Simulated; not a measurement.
# RuAl/GaN/RuAl: point defects in the barrier, part 6 of 7

Wanted: T(E) and conductance of RuAl/GaN/RuAl with and without defects. Both electrodes are RuAl B2(001) sqrt2 x sqrt2; the barrier is GaN rock salt(001) sqrt2 x sqrt2 (non-polar). In the first transport cell, after relaxation, the nearest pair of electrode and barrier is Ru–N at 2.16 Å, along the normal, at the lower face and Ru–N at 2.16 Å, along the normal, at the upper one. The defect repeats every 4.2 Å in its plane, so the defects form a dense ordered sheet. All share a net of side 4.243 Å, which strains the lower electrode by +0.0 % and the barrier by -0.6 %, against typed lattice constants near PBE's. The first steps treat the bulk electrodes alone.

PBE DFT, plane waves, PAW files (the session's first sound run).

So far, transmission at the Fermi level (a spin, zone mean): step 4 (T(E) of the junction, 76 atoms, inserted clean, spin none) 0.0752; step 5 (conductance, 76 atoms, inserted clean, spin none) 0.0449. Also channels of the lower lead: step 4 2.92; step 5 2.89.

The structure was built from a prototype and need not be the compound's stable phase.

**9. Relaxation, 31 atoms, spin none, start network**

This step: PBE DFT, plane waves, PAW files.

System of this step: RuAl/GaN/RuAl with Ga vacancy in the middle. The cell holds 31 atoms: 8 Al, 8 Ru, 8 N and 7 Ga. Its edges and angles: a = 4.243 Å, b = 4.243 Å, c = 35.873 Å, α = 90.0°, β = 90.0°, γ = 90.0°. Vacuum lies along c.

The lattice around the defect needs a relaxation of its own. A short slab in vacuum serves: only the barrier and the layers next to it are taken over, and later cells can add or drop layers in the barrier's middle. The dipole correction removes the field that unlike faces would set up across the vacuum.

input.yaml reads:

```yaml
crystal:
  lattice:
    - [4.243, 0.0, 0.0]
    - [0.0, 4.243, 0.0]
    - [0.0, 0.0, 35.8728164476]
  atoms:
    - { symbol: Al, position: [0.5, 0.0, 0.2230100893] }
    - { symbol: Al, position: [0.0, 0.5, 0.2230100893] }
    - { symbol: Ru, position: [0.0, 0.0, 0.2648220022] }
    - { symbol: Ru, position: [0.5, 0.5, 0.2648220022] }
    - { symbol: Al, position: [0.5, 0.0, 0.306633915] }
    - { symbol: Al, position: [0.0, 0.5, 0.306633915] }
    - { symbol: Ru, position: [0.0, 0.0, 0.3484458278] }
    - { symbol: Ru, position: [0.5, 0.5, 0.3484458278] }
    - { symbol: "N", position: [0.0, 0.0, 0.4103311276] }
    - { symbol: "N", position: [0.5, 0.5, 0.4103311276] }
    - { symbol: Ga, position: [0.5, 0.0, 0.4103311276] }
    - { symbol: Ga, position: [0.0, 0.5, 0.4103311276] }
    - { symbol: "N", position: [0.5, 0.0, 0.4701103759] }
    - { symbol: "N", position: [0.0, 0.5, 0.4701103759] }
    - { symbol: Ga, position: [0.0, 0.0, 0.4701103759] }
    - { symbol: Ga, position: [0.5, 0.5, 0.4701103759] }
    - { symbol: "N", position: [0.0, 0.0, 0.5298896241] }
    - { symbol: "N", position: [0.5, 0.5, 0.5298896241] }
    - { symbol: Ga, position: [0.0, 0.5, 0.5298896241] }
    - { symbol: "N", position: [0.5, 0.0, 0.5896688724] }
    - { symbol: "N", position: [0.0, 0.5, 0.5896688724] }
    - { symbol: Ga, position: [0.0, 0.0, 0.5896688724] }
    - { symbol: Ga, position: [0.5, 0.5, 0.5896688724] }
    - { symbol: Ru, position: [0.5, 0.0, 0.6515541722] }
    - { symbol: Ru, position: [0.0, 0.5, 0.6515541722] }
    - { symbol: Al, position: [0.0, 0.0, 0.693366085] }
    - { symbol: Al, position: [0.5, 0.5, 0.693366085] }
    - { symbol: Ru, position: [0.5, 0.0, 0.7351779978] }
    - { symbol: Ru, position: [0.0, 0.5, 0.7351779978] }
    - { symbol: Al, position: [0.0, 0.0, 0.7769899107] }
    - { symbol: Al, position: [0.5, 0.5, 0.7769899107] }
kpoints:
  mp_grid: { grid: [6, 6, 1] }
scf:
  occupations: { method: fermi_dirac, width: 0.1 }
  max_iter: 150
hamiltonian:
  xc: pbe
efield:
  axis: 3
  dipole_correction: true
relax:
  f_tol: 0.04
  max_steps: 60
output:
  forces: true
```

The run is started by

```console
dft run input.yaml --threads 8 --pin off --max-ram 40960MiB --backend cuda --events-out ev --progress --plain --runs-dir out
```

Numbers of over 12 decimals in the logs are rounded to 6 here.

Output:

```text
[...]
Crystal: 31 atoms, lattice volume = 645.820 Å³
Basis set: ecut = 420 eV, 12511 PW (Γ), exchange–correlation on 60×60×480 points (8 copies of the dense FFT grid, shifted against one another)
Bands: 173, of which v1, the nominal top of the filled ones, is band 142 counted from 1 (141 counted from 0)
Symmetry: 8 space group operations
[...]
k-points: 10 of 36
[...]
- { symbol: Ga, position: [0, 0.0, 0.587587] }
    - { symbol: Ga, position: [0.5, 0.5, 0.587587] }
    - { symbol: Ru, position: [0.5, 0.0, 0.655275] }
    - { symbol: Ru, position: [0, 0.5, 0.655287] }
    - { symbol: Al, position: [0, 0.0, 0.697173] }
    - { symbol: Al, position: [0.5, 0.5, 0.697173] }
    - { symbol: Ru, position: [0.5, 0.0, 0.741198] }
    - { symbol: Ru, position: [0, 0.5, 0.740447] }
    - { symbol: Al, position: [0, 0.0, 0.775521] }
    - { symbol: Al, position: [0.5, 0.5, 0.775521] }
[key lines of the parts left out:]
SCF converged after 4 iterations
Dipole field:    D = 0.000073 V/Å  (p = 0.000262 e·Å, saw-weighted, corrected)
Work function:   Φ+ = 3.1729 eV   Φ− = 3.1756 eV
```

The job ended after 8.1 s (1 × NVIDIA GB200 with 8 threads of Arm Neoverse V2, shared host; peak memory 1.4 GiB; 23 s of CPU time).

This run has no spin polarisation although its electron count is odd.

Relaxation path:

| step | energy less that of the first step (eV) | largest force component (eV/Å) |
| --- | --- | --- |
| 1 | 0.0000 | 2.1764 |
| 2 | -1.4304 | 1.3527 |
| 3 | -2.0073 | 0.7428 |
| 4 | -2.1407 | 1.3977 |
| 5 | -2.2399 | 0.7009 |
| 6 | -2.3183 | 0.3350 |
| 7 | -2.3224 | 0.3417 |
| 8 | -2.3362 | 0.1010 |
| 9 | -2.3369 | 0.1859 |
| 10 | -2.3396 | 0.0089 |
| 11 | -2.3396 | 0.0090 |

The run keeps the 8 symmetry operations that it works with, so distortions that break them were not tested.

The atoms that moved most (Å):

| atom | dx | dy | dz | length |
| --- | --- | --- | --- | --- |
| N20 | 0.000 | 0.000 | 0.395 | 0.395 |
| N10 | 0.000 | 0.000 | -0.366 | 0.366 |
| N9 | 0.000 | 0.000 | -0.366 | 0.366 |
| Ga16 | 0.000 | 0.000 | 0.312 | 0.312 |
| Ga15 | 0.000 | 0.000 | 0.312 | 0.312 |
| Ru3 | 0.000 | 0.000 | -0.258 | 0.258 |
| Ru4 | 0.000 | 0.000 | -0.258 | 0.258 |
| Ru28 | 0.000 | 0.000 | 0.216 | 0.216 |

The largest force component on a free atom ends at 0.0090 eV/Å. The work functions of the outer faces are 3.18 and 3.17 eV.

**10. Transmission over a wide range of energy, inserted Ga vacancy in the middle, gap between the electrodes 11.19 Å**

This step: PBE DFT, plane waves, PAW files; ballistic transmission by layer matching between semi-infinite leads.

System of this step: RuAl/GaN/RuAl with Ga vacancy in the middle. The cell holds 75 atoms: 32 Ru, 28 Al, 8 N and 7 Ga. Cell: a = 4.243 Å, b = 4.243 Å, c = 67.314 Å, α = 90.0°, β = 90.0°, γ = 90.0°. Regions: left electrode, 30 atoms (16 Ru and 14 Al); barrier, 15 atoms (8 N and 7 Ga); right electrode, 30 atoms (16 Ru and 14 Al). Vacuum lies along c.

A wide window again for the changed junction, to set beside the clean one.

input.yaml reads:

```yaml
crystal:
  lattice:
    - [4.243, 0.0, 0.0]
    - [0.0, 4.243, 0.0]
    - [0.0, 0.0, 67.3144733941]
  atoms:
    - { symbol: Ru, position: [0.0, 0.0, 0.1039895233] }
    - { symbol: Ru, position: [0.5, 0.5, 0.1039895233] }
    - { symbol: Al, position: [0.5, 0.0, 0.1263354872] }
    - { symbol: Al, position: [0.0, 0.5, 0.1263354872] }
    - { symbol: Ru, position: [0.0, 0.0, 0.1486814511] }
    - { symbol: Ru, position: [0.5, 0.5, 0.1486814511] }
    - { symbol: Al, position: [0.5, 0.0, 0.171027415] }
    - { symbol: Al, position: [0.0, 0.5, 0.171027415] }
    - { symbol: Ru, position: [0.0, 0.0, 0.1933733789] }
    - { symbol: Ru, position: [0.5, 0.5, 0.1933733789] }
    - { symbol: Al, position: [0.5, 0.0, 0.2157193428] }
    - { symbol: Al, position: [0.0, 0.5, 0.2157193428] }
    - { symbol: Ru, position: [0.0, 0.0, 0.2380653067] }
    - { symbol: Ru, position: [0.5, 0.5, 0.2380653067] }
    - { symbol: Al, position: [0.5, 0.0, 0.2604112706] }
    - { symbol: Al, position: [0.0, 0.5, 0.2604112706] }
    - { symbol: Ru, position: [0.0, 0.0, 0.2827572345] }
    - { symbol: Ru, position: [0.5, 0.5, 0.2827572345] }
    - { symbol: Al, position: [0.5, 0.0, 0.3051031983] }
    - { symbol: Al, position: [0.0, 0.5, 0.3051031983] }
    - { symbol: Ru, position: [0.0, 0.0, 0.3274491622] }
    - { symbol: Ru, position: [0.5, 0.5, 0.3274491622] }
    - { symbol: Al, position: [0.5, 0.0, 0.3497951261] }
    - { symbol: Al, position: [0.0, 0.5, 0.3497951261] }
    - { symbol: Ru, position: [0.0, 0.0, 0.37214109] }
    - { symbol: Ru, position: [0.5, 0.5, 0.37214109] }
    - { symbol: Al, position: [0.5, 0.0, 0.3944870539] }
    - { symbol: Al, position: [0.0, 0.5, 0.3944870539] }
    - { symbol: Ru, position: [0.0, 0.0, 0.4169757674] }
    - { symbol: Ru, position: [0.5, 0.5, 0.4169757674] }
    - { symbol: "N", position: [0.0, 0.0, 0.4472144507] }
    - { symbol: "N", position: [0.5, 0.5, 0.4472144507] }
    - { symbol: Ga, position: [0.5, 0.0, 0.4523214885] }
    - { symbol: Ga, position: [0.0, 0.5, 0.4532194333] }
    - { symbol: "N", position: [0.5, 0.0, 0.4814096492] }
    - { symbol: "N", position: [0.0, 0.5, 0.4836393777] }
    - { symbol: Ga, position: [0.0, 0.0, 0.4891464384] }
    - { symbol: Ga, position: [0.5, 0.5, 0.4891464384] }
    - { symbol: "N", position: [0.0, 0.0, 0.5180623778] }
    - { symbol: "N", position: [0.5, 0.5, 0.5180623778] }
    - { symbol: Ga, position: [0.0, 0.5, 0.5182323312] }
    - { symbol: "N", position: [0.5, 0.0, 0.554086925] }
    - { symbol: "N", position: [0.0, 0.5, 0.5511126532] }
    - { symbol: Ga, position: [0.0, 0.0, 0.5471132244] }
    - { symbol: Ga, position: [0.5, 0.5, 0.5471132244] }
    - { symbol: Ru, position: [0.5, 0.0, 0.5831852347] }
    - { symbol: Ru, position: [0.0, 0.5, 0.5831913268] }
    - { symbol: Al, position: [0.0, 0.0, 0.6055129461] }
    - { symbol: Al, position: [0.5, 0.5, 0.6055129461] }
    - { symbol: Ru, position: [0.5, 0.0, 0.62785891] }
    - { symbol: Ru, position: [0.0, 0.5, 0.62785891] }
    - { symbol: Al, position: [0.0, 0.0, 0.6502048739] }
    - { symbol: Al, position: [0.5, 0.5, 0.6502048739] }
    - { symbol: Ru, position: [0.5, 0.0, 0.6725508378] }
    - { symbol: Ru, position: [0.0, 0.5, 0.6725508378] }
    - { symbol: Al, position: [0.0, 0.0, 0.6948968017] }
    - { symbol: Al, position: [0.5, 0.5, 0.6948968017] }
    - { symbol: Ru, position: [0.5, 0.0, 0.7172427655] }
    - { symbol: Ru, position: [0.0, 0.5, 0.7172427655] }
    - { symbol: Al, position: [0.0, 0.0, 0.7395887294] }
    - { symbol: Al, position: [0.5, 0.5, 0.7395887294] }
    - { symbol: Ru, position: [0.5, 0.0, 0.7619346933] }
    - { symbol: Ru, position: [0.0, 0.5, 0.7619346933] }
    - { symbol: Al, position: [0.0, 0.0, 0.7842806572] }
    - { symbol: Al, position: [0.5, 0.5, 0.7842806572] }
    - { symbol: Ru, position: [0.5, 0.0, 0.8066266211] }
    - { symbol: Ru, position: [0.0, 0.5, 0.8066266211] }
    - { symbol: Al, position: [0.0, 0.0, 0.828972585] }
    - { symbol: Al, position: [0.5, 0.5, 0.828972585] }
    - { symbol: Ru, position: [0.5, 0.0, 0.8513185489] }
    - { symbol: Ru, position: [0.0, 0.5, 0.8513185489] }
    - { symbol: Al, position: [0.0, 0.0, 0.8736645128] }
    - { symbol: Al, position: [0.5, 0.5, 0.8736645128] }
    - { symbol: Ru, position: [0.5, 0.0, 0.8960104767] }
    - { symbol: Ru, position: [0.0, 0.5, 0.8960104767] }
kpoints:
  mp_grid: { grid: [6, 6, 1] }
scf:
  occupations: { method: fermi_dirac, width: 0.1 }
  max_iter: 150
hamiltonian:
  xc: pbe
output:
  transmission:
    kmesh: [8, 8]
    e_range: [-2.1, 2.1]
    de: 0.07
    leads: [[12, 16], [59, 63]]
  dos: { projected: true, e_range: [-6, 5], de: 0.05 }
  write_potential: true
  write_density: true
  volumetric_format: npy
```

Output:

```text
[...]
Crystal: 75 atoms, lattice volume = 1211.866 Å³
Basis set: ecut = 420 eV, 23489 PW (Γ)
Bands: 439, of which v1, the nominal top of the filled ones, is band 364 counted from 1 (363 counted from 0)
Symmetry: 8 space group operations
[...]
k-points: 10 of 36
[...]
transmission: 438 of 915 steps passed
transmission: 768 of 915 steps passed
transmission: 915 of 915 steps passed
[...]
SCF converged after 10 iterations
[...]
--- Transmission ---
  basis      : 161 plane waves across, 61 finite elements along
  points     : 15, standing for a mesh of 8 x 8
  on the GPU : 15 of these points
[...]
channels       : 2.921875e0 a spin
[...]
channels       : 2.921875e0 a spin
[...]
junction   : crystal 0 to crystal 1, 17.58 to 46.83 Å
    transmission   : 5.765788e-2 a spin
[...]
```

Wall time 21 s (1 × NVIDIA GB200 with 8 threads); peak memory 4.9 GiB; 2 min of CPU time.

One spin. Transmission, zone mean against energy, zero at the Fermi level:

| energy (eV) | transmission, zone mean |
| --- | --- |
| -2.10 | 0.0954 |
| -1.96 | 0.290 |
| -1.82 | 0.278 |
| -1.68 | 0.184 |
| -1.61 | 0.274 |
| -1.54 | 0.212 |
| -1.40 | 0.115 |
| -1.26 | 0.102 |
| -1.12 | 0.168 |
| -1.05 | 0.199 |
| -0.91 | 0.169 |
| -0.77 | 0.284 |
| -0.70 | 0.320 |
| -0.63 | 0.248 |
| -0.49 | 0.145 |
| -0.35 | 0.278 |
| -0.21 | 0.178 |
| -0.07 | 0.0875 |
| 0.00 | 0.0577 |
| 0.07 | 0.0795 |
| 0.21 | 0.0483 |
| 0.35 | 0.0773 |
| 0.49 | 0.0159 |
| 0.63 | 0.00483 |
| 0.77 | 0.0542 |
| 0.91 | 0.0404 |
| 1.12 | 0.0228 |
| 1.26 | 0.0626 |
| 1.40 | 0.0112 |
| 1.54 | 0.00576 |
| 1.68 | 0.00562 |
| 1.82 | 0.0501 |
| 1.96 | 0.0588 |
| 2.10 | 0.119 |

At the Fermi level the transmission is 0.058, as a zone mean for one spin on this coarse mesh. At the Fermi level the layers of this cell's barrier hold from 0.09 to 0.55 states an eV and atom: none is empty there, through tails of the electrodes' states or through bands of its own. In the worse lead the potential repeats within 11 meV, which the program lets pass.

**11. Conductance, inserted Ga vacancy in the middle, gap between the electrodes 11.19 Å**

The conductance of the changed junction, on the mesh and energies of the first conductance run.

input.yaml: that of step 10 with these lines changed.

```diff
@@ -90,9 +90,5 @@
   transmission:
-    kmesh: [8, 8]
-    e_range: [-2.1, 2.1]
-    de: 0.07
+    kmesh: [14, 14]
+    e_range: [-0.26, 0.27]
+    de: 0.0375
     leads: [[12, 16], [59, 63]]
-  dos: { projected: true, e_range: [-6, 5], de: 0.05 }
-  write_potential: true
-  write_density: true
-  volumetric_format: npy
```

Output:

```text
[...]
Crystal: 75 atoms, lattice volume = 1211.866 Å³
Basis set: ecut = 420 eV, 23489 PW (Γ)
Bands: 439, of which v1, the nominal top of the filled ones, is band 364 counted from 1 (363 counted from 0)
Symmetry: 8 space group operations
[...]
k-points: 10 of 36
[...]
filled         : 11.3 meV over the level at which it is neutral
    channels       : 2.892857e0 a spin
[...]
filled         : 22.8 meV over the level at which it is neutral
    channels       : 2.831633e0 a spin
[...]
junction   : crystal 0 to crystal 1, 17.58 to 46.83 Å
    transmission   : 5.835767e-2 a spin
[...]
resistance     : 2.9909e-2 Ω µm² beyond half of each lead's own
[key lines of the parts left out:]
SCF converged after 10 iterations
```

Run time: 51 s. Hardware: 1 × NVIDIA GB200 with 8 threads; peak memory 2.2 GiB.

One spin. Transmission, zone mean against energy, zero at the Fermi level:

| energy (eV) | transmission, zone mean |
| --- | --- |
| -0.260 | 0.162 |
| -0.223 | 0.171 |
| -0.185 | 0.135 |
| -0.147 | 0.156 |
| -0.110 | 0.121 |
| -0.072 | 0.0957 |
| -0.035 | 0.0823 |
| 0.003 | 0.0584 |
| 0.040 | 0.0841 |
| 0.077 | 0.0819 |
| 0.115 | 0.0641 |
| 0.152 | 0.0614 |
| 0.190 | 0.0437 |
| 0.228 | 0.0258 |
| 0.265 | 0.0712 |

G = 3.3e13 S/m² (1/G = 0.0307 Ω µm²), 1.4 times the clean junction, a change inside the error estimates. The largest error estimate is 41 %, from the leads' potential steps. In the worse lead the potential repeats within 11 meV, which the program lets pass, though it still puts 41 % of error on the junction's conductance through them.

**12. The runs side by side**

This step: Conductance with and without a point defect in the barrier.

No new run: the results side by side.

Ladder, by row:

| level | run | G (S/m²) | resistance beyond half of each lead's own (Ω µm²) | core seconds |
| --- | --- | --- | --- | --- |
| clean | converged | 2.35e13 | 0.04177 | 220.9 |
| Mn on Ga in the middle | converged | 3.52e13 | 0.02755 | 592.5 |
| Ga vacancy in the middle | converged | 3.26e13 | 0.02991 | 314.1 |

(Part 6 of 7 ends here.)

[Logs are printed without paths, hosts, clocks, repeated set-up lines and the standing remarks that a program may print on its own settings, such as how far it seeks lower states.]

[Hosts, paths, dates, database ids (printed as entryN), source tags and the programs' standing remarks are cut or masked in the printed files.]
